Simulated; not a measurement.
# Interface layers in Al/LiF/Pt, part 4 of 7

What does a monolayer at the interface do to tunnelling in Al/LiF/Pt? The lower electrode is Al fcc(111), the upper one Pt fcc(111); the barrier is LiF rock salt(111) (Li and Li faces). In the first transport cell, after relaxation, the nearest pair of electrode and barrier is Al–Li at 2.71 Å, along the normal, at the lower face and Pt–Li at 2.42 Å, along the normal, at the upper one. Added layers are forced onto the same net, whatever their own spacing. All share a net of side 2.857 Å, which strains the lower electrode by +0.0 %, the upper one by +1.8 % and the barrier by -0.7 %, against typed lattice constants near PBE's. The first steps treat the bulk electrodes alone.

PBE DFT, plane waves, PAW files (the session's first sound run).

So far, transmission at the Fermi level (a spin, zone mean): step 5 (the open system: T(E), inserted clean, atomic planes in the barrier 9) 1.0e-6; step 6 (conductance on a fine mesh, inserted clean, atomic planes in the barrier 9) 9.7e-7.

## (7) Relaxing the interfaces, 19 atoms, spin collinear, inserted 2 monolayer of Co at the left face

This step: PBE DFT, plane waves, PAW files.

System of this step: Al/2 monolayer of Co/LiF/Pt. The cell holds 19 atoms: 4 Al, 2 Co, 5 Li, 4 F and 4 Pt. Its edges and angles: a = 2.857 Å, b = 2.857 Å, c = 48.235 Å, α = 90.0°, β = 90.0°, γ = 120.0°. Vacuum lies along c.

The new interface needs a relaxation of its own, since bond lengths at the faces set the dipole and the overlap. A short slab in vacuum serves: only the barrier and the layers next to it are taken over, and later cells can add or drop layers in the barrier's middle. The dipole correction removes the field that unlike faces would set up across the vacuum.

Input file input.yaml:

```yaml
crystal:
  lattice:
    - [2.857, 0.0, 0.0]
    - [-1.4285, 2.4742345786, 0.0]
    - [0.0, 0.0, 48.2345134008]
  atoms:
    - { symbol: Al, position: [0.0, 0.0, 0.165856343] }
    - { symbol: Al, position: [0.33333333, 0.66666667, 0.2142103114] }
    - { symbol: Al, position: [0.66666667, 0.33333333, 0.2625642798] }
    - { symbol: Al, position: [0.0, 0.0, 0.3109182482] }
    - { symbol: Co, position: [0.33333333, 0.66666667, 0.3504158297], spin: 1.7 }
    - { symbol: Co, position: [0.66666667, 0.33333333, 0.3880320483], spin: 1.7 }
    - { symbol: Li, position: [0.66666667, 0.33333333, 0.4417280394] }
    - { symbol: F, position: [0.0, 0.0, 0.4662102497] }
    - { symbol: Li, position: [0.33333333, 0.66666667, 0.49069246] }
    - { symbol: F, position: [0.66666667, 0.33333333, 0.5151746703] }
    - { symbol: Li, position: [0.0, 0.0, 0.5396568805] }
    - { symbol: F, position: [0.33333333, 0.66666667, 0.5641390908] }
    - { symbol: Li, position: [0.66666667, 0.33333333, 0.5886213011] }
    - { symbol: F, position: [0.0, 0.0, 0.6131035114] }
    - { symbol: Li, position: [0.33333333, 0.66666667, 0.6375857217] }
    - { symbol: Pt, position: [0.33333333, 0.66666667, 0.693354917] }
    - { symbol: Pt, position: [0.66666667, 0.33333333, 0.740284497] }
    - { symbol: Pt, position: [0.0, 0.0, 0.787214077] }
    - { symbol: Pt, position: [0.33333333, 0.66666667, 0.834143657] }
magnetization:
  spin_polarized: true
kpoints:
  mp_grid: { grid: [12, 12, 1] }
scf:
  occupations: { method: fermi_dirac, width: 0.1 }
  max_iter: 150
hamiltonian:
  xc: pbe
efield:
  axis: 3
  dipole_correction: true
relax:
  f_tol: 0.04
  max_steps: 60
output:
  forces: true
```

Launch:

```console
> dft run input.yaml --threads 4 --pin off --max-ram 12288MiB --backend cpu --events-out ev --progress --plain --runs-dir out
```

Numbers of over 12 decimals in the logs are rounded to 6 here.

The program printed:

```text
[...]
Crystal: 19 atoms, lattice volume = 340.964 Å³
Basis set: ecut = 420 eV, 6701 PW (Γ), exchange–correlation on 40×40×648 points (8 copies of the dense FFT grid, shifted against one another)
Bands: 102, of which v1, the nominal top of the filled ones, is band 81 counted from 1 (80 counted from 0)
Symmetry: 6 space group operations
k-points: 19 of 144 (time reversal used)
[...]
Starting moments: Σ|m| = 3.4 μB on 2 of 19 sites
[...]
SCF iter   1: F=—  HF=-66767.372315 eV  |F-HF|=—  |Δ(HF+E_count)|=         —  Δρ=5.14e-2 (↑5.11e-2 ↓5.14e-2)  dr2=1.98e3  dr2_m=5.24e-2  M=2.919 μB ∫|m|=3.171 μB  β_m=1.00  ethr=3.10e-3  p=-0.000 e·Å  D=-3.20e-7 V/Å  ΔV_dip=0.00 eV  dr2_dipole=2.40e3  V_vac-E_F(+/−)=5.52/5.52 eV  ⟨swp⟩=8.9  Hψ=17560  notcnv=0  defer=29
[...]
spin=Collinear: LDOS preconditioning applied to the charge; magnetization (m = ρ↑ − ρ↓) channel mixes plain (no charge-response kernel on spin).
SCF iter   2: F=—  HF=-66762.306225 eV  |F-HF|=—  |Δ(HF+E_count)|=    5.07e0  Δρ=3.01e-2 (↑3.01e-2 ↓2.77e-2)  dr2=7.37e2  dr2_m=4.15e-2  M=2.921 μB ∫|m|=3.398 μB  β_m=0.43  ethr=3.10e-3  p=-0.018 e·Å  D=-9.30e-3 V/Å  ΔV_dip=0.45 eV  dr2_dipole=9.45e2  V_vac-E_F(+/−)=5.47/5.02 eV  ⟨swp⟩=2.4  Hψ=7154  notcnv=0  defer=126
density mixer auto → msr1: a metal under ldos (density of states about μ 1.55 of a free-electron gas's, 36 screened modes)
SCF iter   3: F=—  HF=-66761.997422 eV  |F-HF|=—  |Δ(HF+E_count)|=   3.09e-1  Δρ=1.30e-2 (↑7.58e-3 ↓1.30e-2)  dr2=2.69e1  dr2_m=7.28e-2  M=3.084 μB ∫|m|=3.719 μB  β_m=0.41  ethr=3.10e-3  p=-0.047 e·Å  D=-2.49e-2 V/Å  ΔV_dip=1.20 eV  dr2_dipole=4.04e1  V_vac-E_F(+/−)=5.68/4.48 eV  ⟨swp⟩=2.3  Hψ=6634  notcnv=0  defer=159
[...]
SCF iter  21: F=-66761.909200 eV  HF=-66761.909237 eV  |F-HF|=3.62e-5  |Δ(HF+E_count)|=   1.66e-6  Δρ=7.33e-5 (↑1.63e-5 ↓7.33e-5)  dr2=3.84e-5  dr2_m=2.71e-6  M=3.176 μB ∫|m|=3.743 μB  ethr=1.38e-8  p=-0.062 e·Å  D=-3.29e-2 V/Å  ΔV_dip=1.59 eV  dr2_dipole=1.13e-6  V_vac-E_F(+/−)=5.62/4.03 eV  ⟨swp⟩=2.9  Hψ=13362  notcnv=0
[...]
SCF 1 converged in 21 iterations: F = -66761.909200 eV  dr2 = 3.84e-5
[...]
relax step   1: F+E_penalty+E_count = -66761.90920045 eV  Δ(F+E_penalty+E_count) = +0.000e0 eV  max|allowed force component| = 6.998e-1 eV/Å  Δτ_max = 0.0000 Å  (21 SCF iters, dr2 threshold 4.00e-5 eV, accepted)
[...]
Starting moments: Σ|m| = 3.4 μB on 2 of 19 sites; this step starts from the density that it was given
[...]
SCF iter   9: F=-66761.989230 eV  HF=-66761.989245 eV  |F-HF|=1.55e-5  |Δ(HF+E_count)|=   1.39e-6  Δρ=1.87e-5 (↑9.49e-6 ↓1.87e-5)  dr2=1.36e-5  dr2_m=1.06e-7  M=3.177 μB ∫|m|=3.736 μB  ethr=8.09e-9  p=-0.062 e·Å  D=-3.30e-2 V/Å  ΔV_dip=1.59 eV  dr2_dipole=2.59e-6  V_vac-E_F(+/−)=5.62/4.03 eV  ⟨swp⟩=2.0  Hψ=10109  notcnv=0
[...]
SCF 2 converged in 9 iterations: F = -66761.989230 eV  dr2 = 1.36e-5
relax step   2: F+E_penalty+E_count = -66761.98922987 eV  Δ(F+E_penalty+E_count) = -8.003e-2 eV  max|allowed force component| = 4.878e-1 eV/Å  Δτ_max = 0.1946 Å  (9 SCF iters, dr2 threshold 3.06e-5 eV, accepted)
[...]
SCF iter   9: F=-66762.024027 eV  HF=-66762.024033 eV  |F-HF|=6.74e-6  |Δ(HF+E_count)|=   1.47e-7  Δρ=1.16e-5 (↑9.16e-6 ↓1.16e-5)  dr2=6.17e-6  dr2_m=2.47e-8  M=3.158 μB ∫|m|=3.714 μB  ethr=9.24e-9  p=-0.062 e·Å  D=-3.28e-2 V/Å  ΔV_dip=1.58 eV  dr2_dipole=1.20e-6  V_vac-E_F(+/−)=5.60/4.02 eV  ⟨swp⟩=2.8  Hψ=12396  notcnv=0
[...]
SCF 3 converged in 9 iterations: F = -66762.024027 eV  dr2 = 6.17e-6
relax step   3: F+E_penalty+E_count = -66762.02402669 eV  Δ(F+E_penalty+E_count) = -3.480e-2 eV  max|allowed force component| = 1.536e-1 eV/Å  Δτ_max = 0.1687 Å  (9 SCF iters, dr2 threshold 1.49e-5 eV, accepted)
[...]
relax step   4: F+E_penalty+E_count = -66762.03325753 eV  Δ(F+E_penalty+E_count) = -9.231e-3 eV  max|allowed force component| = 5.685e-2 eV/Å  Δτ_max = 0.0680 Å  (11 SCF iters, dr2 threshold 2.34e-6 eV, accepted)
SCF iter   1: F=—  HF=-66762.037036 eV  |F-HF|=—  |Δ(HF+E_count)|=         —  Δρ=1.90e-3 (↑1.49e-3 ↓1.90e-3)  dr2=2.88e-2  dr2_m=4.19e-3  M=3.151 μB ∫|m|=3.697 μB  β_m=1.00  ethr=2.47e-4  p=-0.062 e·Å  D=-3.30e-2 V/Å  ΔV_dip=1.59 eV  dr2_dipole=9.59e-3  V_vac-E_F(+/−)=5.60/4.01 eV  ⟨swp⟩=4.4  Hψ=8374  notcnv=0  defer=266
[...]
SCF iter  11: F=-66762.034692 eV  HF=-66762.034692 eV  |F-HF|=9.83e-8  |Δ(HF+E_count)|=   4.58e-9  Δρ=3.39e-6 (↑6.69e-7 ↓3.39e-6)  dr2=9.99e-8  dr2_m=6.34e-9  M=3.142 μB ∫|m|=3.691 μB  ethr=3.08e-11  p=-0.063 e·Å  D=-3.32e-2 V/Å  ΔV_dip=1.60 eV  dr2_dipole=9.15e-9  V_vac-E_F(+/−)=5.60/4.00 eV  ⟨swp⟩=2.6  Hψ=12509  notcnv=0
SCF 5 converged in 11 iterations: F = -66762.034692 eV  dr2 = 9.99e-8
relax step   5: F+E_penalty+E_count = -66762.03469188 eV  Δ(F+E_penalty+E_count) = -1.434e-3 eV  max|allowed force component| = 1.017e-2 eV/Å  Δτ_max = 0.0506 Å  (11 SCF iters, accepted)
SCF converged after 11 iterations
Magnetization: 3.1423 μB (82.0711 up, 78.9289 down)
Absolute magnetization: 3.6929 μB (∫|ρ↑−ρ↓|, with the PAW one-centre terms)
[...]
Per-site moments (μB) at R_I (Å): [(0.00350447, 1.178512), (-6.330954641037032e-5, 1.162300), (7.470802293989285e-5, 1.162300), (-0.019140, 1.034462), (1.474015, 0.992220), (1.872584, 0.992220), (-0.00793734, 0.832758), (-0.00357411, 0.832758), (-0.000145724, 0.834666), (-8.652556464208423e-5, 0.834666), (-3.832067214550934e-6, 0.834701), (-2.6638740765245933e-6, 0.834701), (7.153148263817166e-7, 0.835481), (1.3136634260926132e-6, 0.831777), (-8.5362738553483e-7, 0.831777), (1.6885331515080145e-6, 1.004383), (6.39784376328713e-6, 1.146818), (9.011154657416277e-6, 1.146818), (5.721951091259455e-6, 1.153211)]
Free energy (F): -66762.034692 eV
[...]
Internal energy: -66761.631424 eV  (E = F + TS)
E sigma→0 (E₀):  -66761.833058 eV
Entropy (-TS):   -0.403268 eV (-21.225 meV/atom)
Fermi energy:    6.837444 eV
Dipole field:    D = -0.033308 V/Å  (p = -0.062763 e·Å, saw-weighted, corrected)
Work function:   Φ+ = 5.6074 eV   Φ− = 4.0006 eV
[...]
--- Forces (eV/Å), atoms counted from 1 ---
  atom   1  Al     0.00000000    -0.00000000     0.00092067
  atom   2  Al     0.00000000    -0.00000000     0.00127456
  atom   3  Al     0.00000000     0.00000000    -0.00134751
  atom   4  Al     0.00000000     0.00000000     0.00566815
  atom   5  Co     0.00000000    -0.00000000    -0.01017630
  atom   6  Co     0.00000000     0.00000000     0.00690949
  atom   7  Li     0.00000000    -0.00000000    -0.00064624
  atom   8  F      0.00000000    -0.00000000    -0.00471769
  atom   9  Li    -0.00000000    -0.00000000     0.00374322
  atom  10  F      0.00000000    -0.00000000    -0.00361913
  atom  11  Li     0.00000000     0.00000000     0.00369662
  atom  12  F      0.00000000    -0.00000000    -0.00282169
  atom  13  Li    -0.00000000     0.00000000     0.00365651
  atom  14  F      0.00000000     0.00000000    -0.00725031
  atom  15  Li    -0.00000000     0.00000000     0.00558399
  atom  16  Pt     0.00000000     0.00000000     0.00100582
  atom  17  Pt     0.00000000     0.00000000     0.00012890
  atom  18  Pt     0.00000000    -0.00000000    -0.00250012
  atom  19  Pt     0.00000000    -0.00000000     0.00043720
  max |Σ_I F_I| component: 5.39e-5 eV/Å
--- Relaxed structure (5 steps of the walk, 5 accepted, 0 SCFs on fresh bases) ---
  F+E_penalty+E_count = -66762.03469188 eV   max|allowed force component| = 1.017e-2 eV/Å
  atoms:
[...]
- { symbol: Al, position: [0.333333, 0.666667, 0.219388] }
    - { symbol: Al, position: [0.666667, 0.333333, 0.266749] }
    - { symbol: Al, position: [-2.1425356594258796e-17, -2.92163954216059e-17, 0.314981] }
    - { symbol: Co, position: [0.333333, 0.666667, 0.354143] }
    - { symbol: Co, position: [0.666667, 0.333333, 0.390439] }
    - { symbol: Li, position: [0.666667, 0.333333, 0.442127] }
    - { symbol: F, position: [-2.1425356594258796e-17, -2.921639542160587e-17, 0.466258] }
    - { symbol: Li, position: [0.333333, 0.666667, 0.490823] }
    - { symbol: F, position: [0.666667, 0.333333, 0.515120] }
    - { symbol: Li, position: [-2.142535659425889e-17, -2.9216395421606414e-17, 0.539635] }
    - { symbol: F, position: [0.333333, 0.666667, 0.563935] }
    - { symbol: Li, position: [0.666667, 0.333333, 0.588446] }
    - { symbol: F, position: [-2.142535659425878e-17, -2.921639542160587e-17, 0.612813] }
    - { symbol: Li, position: [0.333333, 0.666667, 0.636859] }
    - { symbol: Pt, position: [0.333333, 0.666667, 0.687339] }
    - { symbol: Pt, position: [0.666667, 0.333333, 0.734817] }
    - { symbol: Pt, position: [-2.1425356594258796e-17, -2.92163954216059e-17, 0.781215] }
    - { symbol: Pt, position: [0.333333, 0.666667, 0.828011] }
```

Wall time 4.7 min (4 threads of Arm Neoverse V1, shared host); peak memory 2.1 GiB; 19 min of CPU time.

Step by step:

```csv
step,energy less that of the first step (eV),largest force component (eV/Å)
1,0.0000,0.6998
2,-0.0800,0.4878
3,-0.1148,0.1536
4,-0.1241,0.0569
5,-0.1255,0.0102
```

Forces are held to the 6 operations that the run works with; a distortion that breaks them can't arise in this run.

The atoms that moved most (Å):

```csv
atom,dx,dy,dz,length
Pt19,0.000,0.000,-0.296,0.296
Pt16,0.000,0.000,-0.290,0.290
Pt18,0.000,0.000,-0.289,0.289
Pt17,0.000,0.000,-0.264,0.264
Al2,0.000,0.000,0.250,0.250
Al1,0.000,0.000,0.239,0.239
Al3,0.000,0.000,0.202,0.202
Al4,0.000,0.000,0.196,0.196
```

Numbers from this step:

| Quantity | Value |
| --- | --- |
| free energy | -66762.0347 eV |
| Fermi energy | 6.837 eV |
| magnetization | 3.142 μB |
| absolute magnetization | 3.693 μB |

The largest force component on a free atom ends at 0.010 eV/Å. At one or more of this run's solves the program warned of density in the dipole ramp over its bound, where dipole, forces and levels can be off.

(Continued in part 5 of 7.)

[Logs are printed without paths, hosts, clocks, repeated set-up lines and the standing remarks that a program may print on its own settings, such as how far it seeks lower states.]

[Hosts, paths, dates, database ids (printed as entryN), source tags and the programs' standing remarks are cut or masked in the printed files.]
